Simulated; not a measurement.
# Molecular dynamics of amorphous poly(vinylidene fluoride) (as short chains C8F6H12) at 500 K (78 atoms), part 2 of 2

How do the atoms of amorphous poly(vinylidene fluoride) (as short chains C8F6H12) at 500 K (78 atoms) move, and what local order do they keep?

Kohn-Sham DFT, PBE+D3(BJ), PAW (set soft_2), plane waves.

The cell: 24 C, 18 F and 36 H. The network of contacts between molecules at the start is that of the classical potential that made the cell. The density was typed from a rule of thumb and may lie off the real one at this temperature. Only the Γ point is sampled, in a cell whose shortest periodic width is 9 Å.

So far. Step 2 (Dynamics at 500 K): Over the second half of 100 fs the temperature averages 495 K with swings of 28 K r.m.s. The conserved energy stays within 0.10 meV/atom, peak to peak. From first frame to last H has the largest mean square displacement, 0.46 Å² at the end; the farthest move is 1.17 Å. The run spans 0.10 ps, too short for its means to be equilibrium values.

## 4. Single point at the last frame

The last frame is solved again with fuller output, to read the electronic structure of a thermally displaced geometry.

Input file input.yaml:

```yaml
crystal:
  lattice:
    - [9.16861, 0.0, 0.0]
    - [0.0, 9.16861, 0.0]
    - [0.0, 0.0, 9.16861]
  atoms:
    - { symbol: C, position: [0.17547, 0.61344, 0.19065] }
    - { symbol: C, position: [0.12367, 0.45123, 0.20394] }
    - { symbol: C, position: [0.22782, 0.3301, 0.19669] }
    - { symbol: F, position: [0.31606, 0.34107, 0.07369] }
    [... 68 atom lines left out ...]
    - { symbol: H, position: [0.43599, 0.03696, 0.11207] }
    - { symbol: H, position: [0.78333, 0.84448, 0.07527] }
    - { symbol: H, position: [0.67078, 0.82787, 0.23621] }
    - { symbol: H, position: [0.68675, 0.41755, 0.26845] }
    - { symbol: H, position: [0.52034, 0.49361, 0.1817] }
    - { symbol: H, position: [0.57933, 0.58267, 0.33577] }
kpoints:
  mp_grid: { grid: [1, 1, 1] }
hamiltonian:
  xc: pbe
  dispersion: d3bj
scf:
  occupations: { method: fermi_dirac, width: 0.05 }
output:
  forces: true
  stress: true
  populations: intrinsic
  dos:
    method: { smearing: { sigma: 0.08 } }
    de: 0.1
    projected: { site_lists: { C: [C], F: [F], H: [H] } }
  eigenvalues: true
  write_density: true
  write_potential: true
  volumetric_format: npy
  elf: true
```

On the command line:

```
$ dft run input.yaml --threads 4 --pin off --max-ram 8192MiB --backend cpu --events-out ev --progress --plain --runs-dir out
```

Numbers of over 12 decimals in the logs are rounded to 6 here.

The program printed:

```text
[...]
Crystal: 78 atoms, lattice volume = 770.745 Å³
Basis set: ecut = 420 eV, 15155 PW (Γ), exchange–correlation on 128×128×128 points (8 copies of the dense FFT grid, shifted against one another)
Bands: 207, of which v1, the nominal top of the filled ones, is band 129 counted from 1 (128 counted from 0)
Symmetry: 1 space group operations
[...]
k-points: 1
[...]
SCF iter   1: F=—  HF=-21144.367994 eV  |F-HF|=—  |Δ(HF+E_count)|=         —  Δρ=5.36e-3  dr2=3.07e-1  ethr=1.77e-3  ⟨swp⟩=6.0  Hψ=820  notcnv=0  defer=55
[...]
SCF iter   9: F=-21144.285660 eV  HF=-21144.285660 eV  |F-HF|=8.12e-8  |Δ(HF+E_count)|=   2.86e-7  Δρ=3.75e-6  dr2=8.55e-8  ethr=3.88e-11  ⟨swp⟩=18.0  Hψ=1862  notcnv=0
SCF 1 converged in 9 iterations: F = -21144.285660 eV  dr2 = 8.55e-8
[...]
WARN: The input density's exchange-correlation potential varies sharply where the density is thin. Do not read a vacuum level from v_tot or v_xc, or from such a field of the output density. On a cell that repeats whose density bears no net charge and no dipole along the vacuum's axis use v_es (v_loc + v_h of the components); [...]
SCF converged after 9 iterations
Free energy (F): -21144.285660 eV
[...]
Internal energy: -21144.285660 eV  (E = F + TS)
E sigma→0 (E₀):  -21144.285660 eV
Fermi energy:    1.808006 eV
[...]
--- Forces (eV/Å), atoms counted from 1 ---
  atom   1  C      1.07834948    -1.87255779     0.55850898
  atom   2  C     -1.58162205     2.04277300     1.05633053
  atom   3  C      1.22146368    -0.99525907     0.46025075
  atom   4  F     -0.34255024    -0.23791012    -0.48568443
  atom   5  F     -0.91419085    -0.21108189    -0.22096492
  atom   6  C      0.83111848     1.45633995     1.53361569
  atom   7  C     -0.73649781     3.57926786    -0.40981642
  atom   8  F      0.73003187    -1.45831809     0.57514166
  atom   9  F     -0.72181266    -0.53052367    -1.17227537
  atom  10  C      1.19165399    -2.40932326     1.53242562
  atom  11  C     -0.30024524     1.44194330    -0.80769280
  atom  12  F      0.05688127     0.12573423     0.07215464
  atom  13  F     -0.75982871     0.25107632     0.03317170
  atom  14  C     -0.80758603    -0.51726837     0.28717458
[...]
atom  77  H      0.27068773    -0.24521337    -0.14059726
  atom  78  H      0.36802943    -0.28012124     0.49337839
  max |Σ_I F_I| component: 4.85e-4 eV/Å
--- Stress (GPa, compression-positive) ---
        0.020484      -0.579932      -1.638963
       -0.579932      -0.620728      -0.188931
       -1.638963      -0.188932       0.689859
  P = ⅓ Tr σ = 0.0299 GPa (0.299 kbar)
--- Band table (eV) ---
[...]
--- intrinsic populations: 78 sites ---
  site symbol       q [e]
     0      C      4.5387
     1      C      4.3634
     2      C      3.4232
[...]
77      H      0.8109
  spilling = -0.000000 (of n_electrons = 258.000000)
```

It took 6.2 s on 4 threads of Arm Neoverse V1, shared host; peak memory 0.8 GiB.

The program notes that the exchange-correlation potential is rough where the density is thin.

Read from the output:

```
free energy                                      : -21144.2857 eV
free energy per atom                             : -271.0806 eV/atom
SCF cycles                                       : 9
pressure                                         : 0.02987 GPa
r.m.s. force component                           : 0.9015 eV/Å
longest force                                    : 4.313 eV/Å
Fermi energy                                     : 1.808 eV
gap (highest filled to lowest empty level) : 6.237 eV
```

Length of the force by element:

```tsv
element	coordination	atoms	mean length of the force (eV/Å)	spread	least	most
C	all	24	1.96	0.925	0.640	4.31
F	all	18	1.20	0.581	0.156	2.86
H	all	36	1.00	0.507	0.336	2.73
```

Intrinsic-atomic-orbital charges by element:

```tsv
element	coordination	atoms	mean charge (e)	spread	least	most
C	all	24	-0.0637	0.496	-0.586	0.586
F	all	18	-0.309	0.022	-0.345	-0.268
H	all	36	0.197	0.0141	0.165	0.223
```

Density of states as counts of states in windows of 1 eV (from the Fermi level), total and the larger projections:

```tsv
from (eV)	to (eV)	total	F p	C p	H s	C s
-18	-17	0.0	0.0	0.0	0.0	0.0
-17	-16	6.3	0.4	0.9	0.8	3.6
-16	-15	9.8	0.6	1.6	1.5	5.3
-15	-14	7.6	0.4	1.7	1.5	3.7
-14	-13	0.4	0.0	0.1	0.1	0.2
-13	-12	8.0	1.8	1.7	1.2	2.6
-12	-11	8.6	3.1	1.7	1.2	1.9
-11	-10	9.2	3.8	2.1	1.2	1.4
-10	-9	21.0	11.2	7.3	0.8	0.3
-9	-8	18.5	7.6	8.0	1.8	0.7
-8	-7	18.4	7.2	7.4	2.9	0.6
-7	-6	21.9	10.7	7.3	3.5	0.2
-6	-5	45.0	28.0	11.0	5.1	0.4
-5	-4	30.6	16.3	9.8	3.8	0.3
-4	-3	16.8	5.6	8.0	2.9	0.2
-3	-2	0.1	0.0	0.0	0.0	0.0
-2	3	0.0	0.0	0.0	0.0	0.0
3	4	5.9	0.5	1.7	1.8	0.6
4	5	17.0	1.9	6.7	3.5	1.2
```

The curve was stored every 0.100 eV, coarse against its broadening of 0.08 eV, so these counts are rough.

Between -26 and -18 eV lie 16 more states.

The stored curve holds about 238 of the 258 electrons; the rest, give or take the few that broadening carries across the Fermi level, lie in deeper levels below its range.

The levels nearest the highest filled one (over half full), pooled over k-points and spins:

```tsv
level less the highest filled one (eV)	occupation
-0.747	2
-0.592	2
-0.333	2
-0.293	2
-0.182	2
0	2
6.24	0
6.76	0
7.01	0
7.21	0
7.37	0
7.38	0
```

Electrostatic potential energy in the ac plane at fractional y = 0.520, with atoms of C and H and F within 0.2 Å of it. With pseudopotentials it is smooth inside the atoms' cores, unlike the true potential.

Values in eV, 13 rows by 16 columns, each cell a mean:
```
  5   5   6   6   6   6   6   6   6   6   6  -5  -8   5   6   6
 -2  -2   3   4   2   2   5   6   6   6   6   6   6   6   6   4
-36 -38  -8  -8 -23 -18   3   5   5   5   5   5   3  -4   1  -3
-25 -26 -18 -43 -26   0   4   5   5   5   5   5   0 -24 -27 -24
 -1   2  -3 -18  -8   3   4   5   5   5   5   5   5  -3 -34 -32
  2   5   4   3   3   4   4   5   5   5   6   6   5   3  -7  -8
 -7   4   5   5   5   4   3   4   5   5   6   6   5   4   0  -8
 -2   4   6   6   6   5   5   5   5   4   5   6   6   6   5   1
  4   4   5   6   6   6   6   5   3  -4  -4   4   6   6   6   6
  4  -1  -3   2   5   6   6   4  -2 -37 -40  -6   4   5   6   6
  3  -5 -10  -1   4   6   5   1 -19 -18 -21  -5   0   4   6   5
  4   4   3   4   5   6   6   4   3   3   2 -10 -11   4   6   5
  6   6   6   6   6   6   6   6   6   6   2 -34 -39  -2   6   6
```
Columns run along a (9.2 Å; values clipped at the 3rd and 97th percentile), rows up along c (9.2 Å). Atoms in or near the plane, at fractional coordinates: C at (0.92, 0.67), C at (0.06, 0.77), C at (0.22, 0.71), H at (0.83, 0.74), H at (0.30, 0.80), F at (0.75, 0.03), C at (0.62, 0.24).

ELF in the ac plane at fractional y = 0.520, with atoms of C and H and F within 0.2 Å of it. It is the smooth field of the valence electrons, not physical close to the nuclei.

Ten even steps from '0' (0.00 × 1e-1) to '9' (9.98 × 1e-1), each cell a mean:
```
22210000000000003688773000
33320000000000001355420001
23310037863000000011000000
34321379997100000000022001
42366689998200000001698523
72498679996100000004999867
96797237752000000004999858
75566566410000000002687415
52126887300000000000135556
41004786100100000000014787
52001442014520000001234566
87200000047840000003665568
99400000036510000002675589
96200000001000354100132379
31100000000004887410000024
13431000000005898631000000
25543100000015776652002100
13566421000046741452014300
13578741000389952563114300
44589741000499986663112101
66566520000289963333200002
54222210000037510256641001
00000000000000001676774000
00000000000000003786785100
```
Columns run along a (9.2 Å), rows up along c (9.2 Å). Atoms in or near the plane, at fractional coordinates: C at (0.92, 0.67), C at (0.06, 0.77), C at (0.22, 0.71), H at (0.83, 0.74), H at (0.30, 0.80), F at (0.75, 0.03), C at (0.62, 0.24).

Mean intrinsic-atomic-orbital charges: C -0.06, F -0.31, H +0.20 e.

A closer look about C27, which bears the longest force: 9 atoms, nearest first, numbered in the order of the input, with positions taken from that point.

```tsv
atom	x	y	z	distance (Å)	bonds	intrinsic-atomic-orbital charge (e)	Fx	Fy	Fz (eV/Å)
C27	0.00	0.00	0.00	0.00	4	-0.51	-3.30	-2.77	0.28
H43	0.57	0.40	-0.75	1.02	1	0.18	1.47	1.21	-1.95
H42	0.29	-1.06	0.16	1.11	1	0.17	0.18	0.71	0.34
H41	-1.06	-0.15	-0.38	1.14	1	0.17	1.02	0.33	-0.09
C28	-0.10	0.83	1.19	1.45	4	-0.36	0.19	2.37	1.65
H44	-0.91	0.53	1.82	2.10	1	0.19	-0.43	-0.61	0.61
H45	-0.41	1.88	1.02	2.18	1	0.19	0.71	-0.25	-0.41
H19	1.21	-0.05	-2.13	2.45	1	0.19	0.83	-0.04	-0.15
C29	1.12	0.68	2.10	2.47	4	0.58	0.92	1.74	-0.83
```

The column of bonds counts only the pairs H-C within 1.34 Å, C-C within 1.85 Å, C-F within 1.62 Å; other neighbours, such as metal atoms beside each other in a compound, aren't counted, and periodic images can show an atom twice.

## 5. Another try, on a changed input

The input is spoilt on purpose; the run shows how that looks.

Input file input.yaml:

```yaml
crystal:
  lattice:
    - [9.16861, 0.0, 0.0]
    - [0.0, 9.16861, 0.0]
    - [0.0, 0.0, 9.16861]
  atoms:
    - { symbol: C, position: [0.17547, 0.61344, 0.19065], spin: 2.0 }
    - { symbol: C, position: [0.12367, 0.45123, 0.20394] }
    - { symbol: C, position: [0.22782, 0.3301, 0.19669] }
    - { symbol: F, position: [0.31606, 0.34107, 0.07369] }
    [... 68 atom lines left out ...]
    - { symbol: H, position: [0.43599, 0.03696, 0.11207] }
    - { symbol: H, position: [0.78333, 0.84448, 0.07527] }
    - { symbol: H, position: [0.67078, 0.82787, 0.23621] }
    - { symbol: H, position: [0.68675, 0.41755, 0.26845] }
    - { symbol: H, position: [0.52034, 0.49361, 0.1817] }
    - { symbol: H, position: [0.57933, 0.58267, 0.33577] }
kpoints:
  mp_grid: { grid: [1, 1, 1] }
hamiltonian:
  xc: pbe
  dispersion: d3bj
scf:
  occupations: { method: fermi_dirac, width: 0.05 }
  max_iter: 50
output:
  forces: true
```

The program printed:

```text
Error: inconsistent input (magnetization.spin_polarized): false but per-atom `spin:`, `per_species`, `initial_magnetization`, `magnetic_field`, or `spin_locking` is set
```

It took 0.03 s on 4 threads; peak memory 0.031 GiB.

The run ended with an error.

The program's message: “Error: inconsistent input (magnetization.spin_polarized): false but per-atom `spin:`, `per_species`, `initial_magnetization`, `magnetic_field`, or `spin_locking` is set”

The fault in the input: a moment without spin polarisation (crystal.atoms[0].spin = 2.0). The fix is to switch spin polarisation on, or take the moment out.

## 6. Results

```
mean temperature, second half                                : 495.5 K
temperature swing, second half                               : 28.01 K
slope of the conserved energy against time, by least squares : 0.1053 meV/atom/ps
free energy per atom                                         : -271.0806 eV/atom
pressure                                                     : 0.02987 GPa
r.m.s. force component                                       : 0.9015 eV/Å
gap (highest filled to lowest empty level)             : 6.237 eV
wall time of the 2 DFT runs                                  : 6.8 min
```

In words: Over the second half of 100 fs the temperature averages 495 K with swings of 28 K r.m.s. The conserved energy stays within 0.10 meV/atom, peak to peak. The run spans 0.10 ps, too short for its means to be equilibrium values. With the cutoffs above, all C atoms have 4, all F atoms have 1 and all H atoms have 1 bonded neighbour. Between filled and empty levels lie 6.24 eV (at Γ alone); a semilocal functional tends to put such gaps too low. In a disordered cell it changes from sample to sample, and tail or defect levels can set it.

**Limits.** The network of contacts between molecules at the start is that of the classical potential that made the cell; DFT moved the atoms only locally, and no bond changed. The pressure of a single frame lacks the kinetic term, about 0.69 GPa here.

[Logs are printed without paths, hosts, clocks, repeated set-up lines and the standing remarks that a program may print on its own settings, such as how far it seeks lower states.]

[Hosts, paths, dates, database ids (printed as entryN), source tags and the programs' standing remarks are cut or masked in the printed files.]
